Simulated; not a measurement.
# The W2COS MXene monolayer between two gates

How does the W2COS MXene monolayer take up charge from its gate?

Main program and level: unnamed code; plane-wave DFT, LDA, built-in PAW, in the first sound run; inputs show where later runs differ.

## (1) Set-up

The cell holds 5 atoms: 1 S, 2 W, 1 C and 1 O. Its edges and angles: a = 3.125 Å, b = 3.125 Å, c = 41.617 Å, α = 90.0°, β = 90.0°, γ = 120.0°. Vacuum lies along c.

## (2) Relaxing the slab

The starting cell is a guess, so the in-plane lattice and the atoms are relaxed first, with the slab cut off from its images along the normal.

input.yaml reads:

```yaml
crystal:
  lattice:
    - [3.125408, 0.0, 0.0]
    - [-1.562704, 2.7066827252, 0.0]
    - [0.0, 0.0, 41.6172382408]
  atoms:
    - { symbol: S, position: [0.3333333333, 0.6666666667, 0.4361173583] }
    - { symbol: W, position: [0.6666666667, 0.3333333333, 0.477971162] }
    - { symbol: C, position: [0.0, 0.0, 0.5076031794] }
    - { symbol: W, position: [0.3333333333, 0.6666666667, 0.5372351969] }
    - { symbol: O, position: [0.6666666667, 0.3333333333, 0.5638826417] }
  periodic: [true, true, false]
kpoints:
  mp_grid: { grid: [12, 12, 1] }
hamiltonian:
  xc: lda
scf:
  occupations: { method: fermi_dirac, width: 0.05 }
  convergence: { dr2_threshold: 1.0e-09 }
relax:
  f_tol: 0.004
  max_steps: 90
  cell: {}
output:
  write_potential: true
  write_density: true
  volumetric_format: npy
```

On the command line:

```sh
$ dft run input.yaml --threads 4 --pin off --max-ram 6144MiB --backend cpu --events-out ev --progress --plain --runs-dir out
```

Numbers of over 12 decimals in the logs are rounded to 6 here.

Output:

```text
Warning: relax.cell: scf.convergence.dr2_threshold = 1e-9 eV is looser than the 2.13112571672e-10 eV advised for a relaxation that steers and ends on the stress (1e-10 eV for each atom of the cell: 5, times the square of relax.cell.stress_2d_tol = 0.05 N/m over 15.3 Å (the atoms' height at the walk's start and 5 Å past either face), 3.264e-2 GPa, over a crystal's default 0.05). What an SCF threshold leaves in a stress goes as its square root, and in the free energy as the threshold itself, and one threshold admits the most on a small cell: [figures from the program's tests cut] Set scf.convergence.dr2_threshold to 2.13112571672e-10 eV or tighter. [rest of the remark cut]
Engine: dft, x86_64-unknown-linux-gnu
Pseudopotentials: kind: paw
Pseudopotential: S, paw, valence charge 6, recommended cutoff 420 eV (normal), S.paw
Pseudopotential: W, paw, valence charge 14, recommended cutoff 420 eV (normal), W.paw
Pseudopotential: C, paw, valence charge 4, recommended cutoff 420 eV (normal), C.paw
Pseudopotential: O, paw, valence charge 6, recommended cutoff 420 eV (normal), O.paw
Functional definition: SPW92
  exchange = slater_x
  correlation = pw_c
Crystal: 5 atoms, lattice volume = 352.061 Å³
Basis set: ecut = 420 eV, 6823 PW (Γ)
Bands: 27, of which v1, the nominal top of the filled ones, is band 22 counted from 1 (21 counted from 0)
Symmetry: 6 space group operations
Space group: P3m1 (ITA 156), of the structure as read, at distance tolerance 7.1e-5 Å
k-points: 19 of 144 (time reversal used)
Non-local potential: S, projectors of the file, l = 0: 2, l = 1: 2, l = 2: 2
Non-local potential: W, projectors of the file, l = 0: 3, l = 1: 2, l = 2: 2, l = 3: 1
Non-local potential: C, projectors of the file, l = 0: 2, l = 1: 2, l = 2: 1
Non-local potential: O, projectors of the file, l = 0: 2, l = 1: 2, l = 2: 1
PAW form: soft (Blöchl's): semilocal exchange-correlation on the pseudo side does not see the compensation charge
PAW frozen core: S, regenerated for the run's functional, and the local potential with it (the file was generated under x = pbe(κ = 0.804, μ = 0.219515), c = pbe(β = 0.066725))
PAW frozen core: W, regenerated for the run's functional, and the local potential with it (the file was generated under x = pbe(κ = 0.804, μ = 0.219515), c = pbe(β = 0.066725))
PAW frozen core: C, regenerated for the run's functional, and the local potential with it (the file was generated under x = pbe(κ = 0.804, μ = 0.219515), c = pbe(β = 0.066725))
PAW frozen core: O, regenerated for the run's functional, and the local potential with it (the file was generated under x = pbe(κ = 0.804, μ = 0.219515), c = pbe(β = 0.066725))
PAW one-centre angular grid: S, 110 points (default); XC on 64 Gauss nodes
PAW one-centre angular grid: W, 590 points (default); XC on 64 Gauss nodes
PAW one-centre angular grid: C, 110 points (default); XC on 64 Gauss nodes
PAW one-centre angular grid: O, 110 points (default); XC on 64 Gauss nodes
Initial density: superposition of atomic densities (neutral atoms: chi_scale 0, normalization atom), corrected by the library's trained network
Initial wavefunctions: pseudopotential atomic-orbital guess
Functional: x = slater, c = lda
SCF iter   1: F=—  HF=-21927.417504 eV  |F-HF|=—  |Δ(HF+E_count)|=         —  Δρ=4.09e-3  dr2=7.29e-2  ethr=1.77e-3  ⟨swp⟩=14.7  Hψ=4212  notcnv=0
preconditioner: auto → LDOS  [metal: Δε(μ)=0.106 eV  Ē_g=8.169 eV  σ=0.050 eV  W_gap=0.45  n_scr=24 (ndim 8)  ℏωp=10.5 eV  f_vac=0.791  D(μ)=3.02/eV (n_scr^D=16)  β→1.0]
SCF iter   2: F=—  HF=-21927.413505 eV  |F-HF|=—  |Δ(HF+E_count)|=   4.00e-3  Δρ=1.88e-3  dr2=1.03e-2  ethr=1.66e-4  ⟨swp⟩=3.6  Hψ=1473  notcnv=0
SCF iter   3: F=—  HF=-21927.412921 eV  |F-HF|=—  |Δ(HF+E_count)|=   5.83e-4  Δρ=7.43e-4  dr2=2.36e-3  ethr=2.35e-5  ⟨swp⟩=3.6  Hψ=1252  notcnv=0
SCF iter   4: F=—  HF=-21927.412596 eV  |F-HF|=—  |Δ(HF+E_count)|=   3.25e-4  Δρ=1.90e-4  dr2=1.80e-4  ethr=5.35e-6  ⟨swp⟩=2.9  Hψ=952  notcnv=0
SCF iter   5: F=—  HF=-21927.412582 eV  |F-HF|=—  |Δ(HF+E_count)|=   1.40e-5  Δρ=5.42e-5  dr2=1.19e-5  ethr=4.10e-7  ⟨swp⟩=3.5  Hψ=1127  notcnv=0
SCF iter   6: F=—  HF=-21927.412579 eV  |F-HF|=—  |Δ(HF+E_count)|=   2.86e-6  Δρ=1.32e-5  dr2=1.33e-6  ethr=2.70e-8  ⟨swp⟩=3.5  Hψ=1179  notcnv=0
SCF iter   7: F=—  HF=-21927.412580 eV  |F-HF|=—  |Δ(HF+E_count)|=   5.46e-7  Δρ=3.19e-6  dr2=1.52e-7  ethr=3.02e-9  ⟨swp⟩=3.4  Hψ=1119  notcnv=0
SCF iter   8: F=—  HF=-21927.412580 eV  |F-HF|=—  |Δ(HF+E_count)|=   5.46e-8  Δρ=1.24e-6  dr2=4.12e-8  ethr=3.46e-10  ⟨swp⟩=3.1  Hψ=1017  notcnv=0
SCF iter   9: F=—  HF=-21927.412580 eV  |F-HF|=—  |Δ(HF+E_count)|=  8.08e-10  Δρ=3.89e-7  dr2=1.59e-9  ethr=9.36e-11  ⟨swp⟩=2.1  Hψ=718  notcnv=0
SCF iter  10: F=-21927.412580 eV  HF=-21927.412580 eV  |F-HF|=5.82e-11  |Δ(HF+E_count)|=   1.32e-9  Δρ=1.05e-7  dr2=7.75e-11  ethr=2.27e-12  ⟨swp⟩=14.4  Hψ=5114  notcnv=0
SCF 1 converged in 10 iterations: F = -21927.412580 eV  dr2 = 7.75e-11
  greatest PAW one-centre occupation: 1.000 electrons in one spin orbital (limit 2), on the W atom at site 3 (counted from 0), in its partial waves of l = 0
relax step   1: F+E_penalty+E_count = -21927.41257970 eV  Δ(F+E_penalty+E_count) = +0.000e0 eV  max|allowed force component| = 1.722e0 eV/Å  Δτ_max = 0.0000 Å  P = -13.410 N/m  Ω = 352.061 Å³  fix = [c, alpha, beta]  reactions: c -0.000 N/m  (10 SCF iters, accepted)
Crystal: 5 atoms, lattice volume = 344.034 Å³
Basis set: ecut = 420 eV, 6715 PW (Γ)
Initial density: handed on by an earlier stage of this run
Initial wavefunctions: those handed on with the density
iter 1 solved again at ethr=1.47e-3 eV; its pass at ethr=3.10e-3 eV (dr2=6.46e-1 eV) is discarded
SCF iter   1: F=—  HF=-21928.082337 eV  |F-HF|=—  |Δ(HF+E_count)|=         —  Δρ=1.06e-2  dr2=6.59e-1  ethr=1.47e-3  ⟨swp⟩=1.7  Hψ=5157  notcnv=0
preconditioner: auto → LDOS  [metal: Δε(μ)=0.084 eV  Ē_g=8.853 eV  σ=0.050 eV  W_gap=0.38  n_scr=24 (ndim 8)  ℏωp=10.6 eV  f_vac=0.801  D(μ)=1.03/eV (n_scr^D=8)  β→1.0]
SCF iter   2: F=—  HF=-21928.086573 eV  |F-HF|=—  |Δ(HF+E_count)|=   4.24e-3  Δρ=8.26e-3  dr2=8.09e-1  ethr=1.47e-3  ⟨swp⟩=4.2  Hψ=1149  notcnv=0  defer=1
SCF iter   3: F=—  HF=-21927.977023 eV  |F-HF|=—  |Δ(HF+E_count)|=   1.10e-1  Δρ=8.66e-4  dr2=4.75e-3  ethr=1.47e-3  ⟨swp⟩=3.5  Hψ=1137  notcnv=0
SCF iter   4: F=—  HF=-21927.979531 eV  |F-HF|=—  |Δ(HF+E_count)|=   2.51e-3  Δρ=5.98e-4  dr2=1.45e-3  ethr=1.08e-5  ⟨swp⟩=4.5  Hψ=1524  notcnv=0
SCF iter   5: F=—  HF=-21927.979194 eV  |F-HF|=—  |Δ(HF+E_count)|=   3.37e-4  Δρ=1.50e-4  dr2=5.35e-5  ethr=3.29e-6  ⟨swp⟩=3.2  Hψ=991  notcnv=0
[...]
SCF iter   5: F=—  HF=-21927.946251 eV  |F-HF|=—  |Δ(HF+E_count)|=   2.14e-5  Δρ=2.33e-5  dr2=1.92e-6  ethr=4.59e-8  ⟨swp⟩=3.6  Hψ=1251  notcnv=0
SCF iter   6: F=—  HF=-21927.946244 eV  |F-HF|=—  |Δ(HF+E_count)|=   6.98e-6  Δρ=7.51e-6  dr2=2.82e-7  ethr=4.36e-9  ⟨swp⟩=3.4  Hψ=1197  notcnv=0
SCF iter   7: F=—  HF=-21927.946244 eV  |F-HF|=—  |Δ(HF+E_count)|=   7.06e-8  Δρ=2.98e-6  dr2=3.47e-8  ethr=6.40e-10  ⟨swp⟩=3.5  Hψ=1085  notcnv=0
SCF iter   8: F=—  HF=-21927.946244 eV  |F-HF|=—  |Δ(HF+E_count)|=   1.43e-8  Δρ=6.36e-7  dr2=1.46e-9  ethr=7.88e-11  ⟨swp⟩=3.2  Hψ=1032  notcnv=0
SCF iter   9: F=-21927.946244 eV  HF=-21927.946244 eV  |F-HF|=7.28e-11  |Δ(HF+E_count)|=   2.33e-9  Δρ=1.98e-7  dr2=9.36e-11  ethr=2.27e-12  ⟨swp⟩=14.7  Hψ=5125  notcnv=0
SCF 3 converged in 9 iterations: F = -21927.946244 eV  dr2 = 9.36e-11
relax step   3: F+E_penalty+E_count = -21927.94624427 eV  Δ(F+E_penalty+E_count) = +3.295e-2 eV  max|allowed force component| = 1.153e0 eV/Å  Δτ_max = 0.1140 Å  P = +1.499 N/m  Ω = 357.222 Å³  energy of the carried Pulay correction = -2.338e-3 eV  fix = [c, alpha, beta]  (9 SCF iters, rejected (line search))
[...]
relax step   4: F+E_penalty+E_count = -21928.01207726 eV  Δ(F+E_penalty+E_count) = -3.288e-2 eV  max|allowed force component| = 1.938e-1 eV/Å  Δτ_max = 0.0452 Å  P = -0.288 N/m  Ω = 352.971 Å³  energy of the carried Pulay correction = -4.149e-4 eV  fix = [c, alpha, beta]  reactions: c -0.000 N/m  (9 SCF iters, accepted)
[...]
relax step   5: F+E_penalty+E_count = -21928.01284335 eV  Δ(F+E_penalty+E_count) = -7.661e-4 eV  max|allowed force component| = 4.614e-2 eV/Å  Δτ_max = 0.0060 Å  P = +0.043 N/m  Ω = 352.913 Å³  energy of the carried Pulay correction = -3.886e-4 eV  fix = [c, alpha, beta]  reactions: c +0.000 N/m  (7 SCF iters, accepted)
[...]
relax step   6: F+E_penalty+E_count = -21928.01291479 eV  Δ(F+E_penalty+E_count) = -7.144e-5 eV  max|allowed force component| = 2.523e-2 eV/Å  Δτ_max = 0.0010 Å  P = +0.019 N/m  Ω = 352.886 Å³  energy of the carried Pulay correction = -3.762e-4 eV  fix = [c, alpha, beta]  reactions: c +0.000 N/m  (6 SCF iters, accepted)
[...]
relax step   7: F+E_penalty+E_count = -21928.01293356 eV  Δ(F+E_penalty+E_count) = -1.876e-5 eV  max|allowed force component| = 1.859e-3 eV/Å  Δτ_max = 0.0013 Å  P = -0.006 N/m  Ω = 352.903 Å³  energy of the carried Pulay correction = -3.841e-4 eV  fix = [c, alpha, beta]  reactions: c -0.000 N/m  (6 SCF iters, accepted)
Initial wavefunctions: pseudopotential atomic-orbital guess (no wavefunctions were taken with the density)
iter 1 solved again at ethr=2.97e-7 eV; its pass at ethr=3.10e-3 eV (dr2=1.31e-4 eV) is discarded
SCF iter   1: F=—  HF=-21928.012984 eV  |F-HF|=—  |Δ(HF+E_count)|=         —  Δρ=2.07e-5  dr2=5.46e-8  ethr=2.97e-7  ⟨swp⟩=7.5  Hψ=7270  notcnv=0
eigensolver tolerance schedule: the retry pair's looser diagonalisation over-reported the residual by 2393.98 of it (diagonalisation noise at 0.30 of the residual, at the tolerance the schedule requests for it); recorded, not acted on — ethr = c·dr2/N_el stays at c = 1.0e-1
SCF iter   2: F=—  HF=-21928.013299 eV  |F-HF|=—  |Δ(HF+E_count)|=   3.16e-4  Δρ=2.54e-6  dr2=2.85e-8  ethr=1.24e-10  ⟨swp⟩=6.9  Hψ=2356  notcnv=0
SCF iter   3: F=—  HF=-21928.013298 eV  |F-HF|=—  |Δ(HF+E_count)|=   1.68e-6  Δρ=1.35e-6  dr2=1.15e-8  ethr=6.48e-11  ⟨swp⟩=3.1  Hψ=1059  notcnv=0
SCF iter   4: F=—  HF=-21928.013299 eV  |F-HF|=—  |Δ(HF+E_count)|=   1.64e-6  Δρ=5.08e-7  dr2=1.11e-9  ethr=2.27e-12  ⟨swp⟩=19.2  Hψ=6496  notcnv=0
SCF iter   5: F=-21928.013299 eV  HF=-21928.013299 eV  |F-HF|=5.97e-9  |Δ(HF+E_count)|=   2.69e-8  Δρ=9.95e-8  dr2=6.91e-11  ethr=2.27e-12  ⟨swp⟩=12.6  Hψ=4238  notcnv=0
SCF 8 converged in 5 iterations: F = -21928.013299 eV  dr2 = 6.91e-11
relax step   8: F+E_penalty+E_count = -21928.01329949 eV  Δ(F+E_penalty+E_count) = -3.659e-4 eV  max|allowed force component| = 1.858e-3 eV/Å  Δτ_max = 0.0000 Å  P = +0.002 N/m  Ω = 352.903 Å³  fix = [c, alpha, beta]  reactions: c +0.000 N/m  stress off target by 1.62e-3 N/m on what of the cell is left free  SCF on the basis re-selected at this cell (its energy is not comparable with the rows above)  (5 SCF iters)
basis re-selected at this cell: Δ(F+E_penalty+E_count) = -3.659e-4 eV, ΔP = +0.007 N/m vs the last step (what re-selecting the basis moved, of the pressure what is left beyond the Pulay correction that the steps carried, after the strain that the cell walked since its last selection, with what the two solves' SCF thresholds leave and, on support functions, any second-order correction that the steps lacked; it is no m [...]
WARN: The output density's exchange-correlation potential varies sharply where the density is thin. Do not read a vacuum level from v_tot or v_xc, or from such a field of the output density. On a cell that repeats whose density bears no net charge and no dipole along the vacuum's axis use v_es (v_loc + v_h of the components); under efield.dipole_correction with no amplitude use v_es + v_field, which holds any externa [...]
SCF converged after 5 iterations
Free energy (F): -21928.013299 eV
Harris-Foulkes:  -21928.013299 eV  (|F-HF|=5.97e-9)
Internal energy: -21928.002941 eV  (E = F + TS)
E sigma→0 (E₀):  -21928.008120 eV
Entropy (-TS):   -0.010359 eV (-2.072 meV/atom)
Fermi energy:    -5.509931 eV
--- Per-component energies (eV) ---
  E_band       = -1220.342038
  E_kinetic    = 1280.565369
  E_local      = -178389.312613  (includes V_loc(G=0)·N_el)
  E_nonlocal   = 118.882817
  E_hartree    = 88400.470771
  E_xc         = -749.279779
  E_vxc        = -721.612973  (∫ρ·V_xc dr)
  E_paw        = -17426.548002  (= ΣΔE_a)
  E_vpaw       = -309.808333  (= ΣTr[D̂ρ^β])
  E_aug_tail   = 0.002367  (compensation charges beyond the density's cutoff)
  E_ewald      = 84836.336872
  E_core_change = 0.879257  (= ΣΔE_core)
  E_smearing   = -0.010359  (= −TS)
  E_closure    = -0.000000  (closes the sum)
  Σ components = -21928.013299   (vs F -21928.013299, Δ=0.00e0)
--- Forces (eV/Å), atoms counted from 1 ---
  atom   1  S     -0.00000000     0.00000000     0.00230292
  atom   2  W      0.00000000    -0.00000000    -0.00111732
  atom   3  C     -0.00000000     0.00000000     0.00083628
  atom   4  W      0.00000000     0.00000000     0.00152469
  atom   5  O     -0.00000000    -0.00000000    -0.00132075
  max |Σ_I F_I| component: 2.23e-3 eV/Å
--- 2D stress c σ (N/m, compression-positive) ---
        0.001623      -0.000000       0.000000
       -0.000000       0.001623       0.000000
        0.000000       0.000000       0.000000
  P = ½ c Tr σ = 0.0016 N/m
--- Band table (eV; the first three rows and the last of 19) ---
  k-point 0: bands = [... 18 lower, -8.2517, -8.2517, -6.7502, -6.7502, -6.6571, -4.9323, -4.9323, -4.3703, ... 1 higher]
  k-point 1: bands = [... 18 lower, -8.4079, -8.3588, -7.3117, -6.5713, -6.1662, -4.8551, -4.7923, -4.0723, ... 1 higher]
  k-point 2: bands = [... 18 lower, -8.5045, -8.2994, -7.9046, -6.3808, -5.7501, -4.8090, -4.2929, -3.7500, ... 1 higher]
  k-point 18: bands = [... 18 lower, -10.1771, -9.9520, -6.4594, -6.2356, -5.8597, -4.1100, -3.4697, -3.2803, ... 1 higher]
  the weakly bound empty levels are not read free of the cell's end (no_gap_told)
--- Relaxed structure (7 steps of the walk, 6 accepted, 1 SCFs on fresh bases) ---
  F+E_penalty+E_count = -21928.01329949 eV   max|allowed force component| = 1.858e-3 eV/Å   (the final SCF, on the basis selected at the relaxed cell)
  cell:  # Å, volume = 352.9033 Å³
    - [3.129147, 0, 0]
    - [-1.564573, 2.709921, 0]
    - [0, 0, 41.6172382408]
  atoms:
    - { symbol: S, position: [0.333333, 0.666667, 0.441680] }
    - { symbol: W, position: [0.666667, 0.333333, 0.481067] }
    - { symbol: C, position: [0, 0, 0.507630] }
    - { symbol: W, position: [0.333333, 0.666667, 0.533248] }
    - { symbol: O, position: [0.666667, 0.333333, 0.559185] }
```

The job ended after 30 s (4 threads of Intel Xeon Platinum 8488C (Sapphire Rapids), shared host; peak memory 0.75 GiB; 1.9 min of CPU time).

Relaxation path:

| step | energy less that of the first step (eV) | largest force component (eV/Å) | volume (Å³) |
| --- | --- | --- | --- |
| 1 | 0.0000 | 1.7221 | 352.06 |
| 2 | -0.5666 | 0.6169 | 344.03 |
| 3 | -0.5337 | 1.1530 | 357.22 |
| 4 | -0.5995 | 0.1938 | 352.97 |
| 5 | -0.6003 | 0.0461 | 352.91 |
| 6 | -0.6003 | 0.0252 | 352.89 |
| 7 | -0.6004 | 0.0019 | 352.90 |
| 8* | -0.6007 | 0.0019 | 352.90 |

Relaxation steps marked * repeat the geometry before them on a plane-wave basis chosen anew for their cell, so energy and pressure can jump there. Relaxation step 3 was tried and not accepted.

Forces are held to the 6 operations that the run works with; a distortion that breaks them can't arise in this run.

| cell as run | before | after | change |
| --- | --- | --- | --- |
| a (Å) | 3.125 | 3.129 | +0.1 % |
| b (Å) | 3.125 | 3.129 | +0.1 % |

The atoms that moved most (Å, along periodic axes as changes of fractional coordinates times the final cell, across vacuum about the mean position):

| atom | dx | dy | dz | length |
| --- | --- | --- | --- | --- |
| S1 | 0.000 | 0.000 | 0.231 | 0.231 |
| O5 | 0.000 | 0.000 | -0.196 | 0.196 |
| W4 | 0.000 | 0.000 | -0.166 | 0.166 |
| W2 | 0.000 | 0.000 | 0.129 | 0.129 |

Final coordinates:

```xyz
5
Lattice="3.1291 0.0000 0.0000 -1.5646 2.7099 0.0000 0.0000 0.0000 41.6172" Properties=species:S:1:pos:R:3
S     0.0000    1.8066   18.3815
W     1.5646    0.9033   20.0207
C     0.0000    0.0000   21.1261
W     0.0000    1.8066   22.1923
O     1.5646    0.9033   23.2717
```

This step gave:

| Quantity | Value |
| --- | --- |
| energy at zero smearing | -21928.0081 eV |

The lattice constant a goes from 3.125 to 3.129 Å.

(Continued in part 2 of 4.)

[Logs are printed without paths, hosts, clocks, repeated set-up lines and the standing remarks that a program may print on its own settings, such as how far it seeks lower states.]

[Hosts, paths, dates, database ids (printed as entryN), source tags and the programs' standing remarks are cut or masked in the printed files.]

[Maps of the electrostatic potential energy from the program leave out the sawtooth potential of an applied field or a dipole correction, so their vacuum need not be flat; planar profiles and work functions include it.]
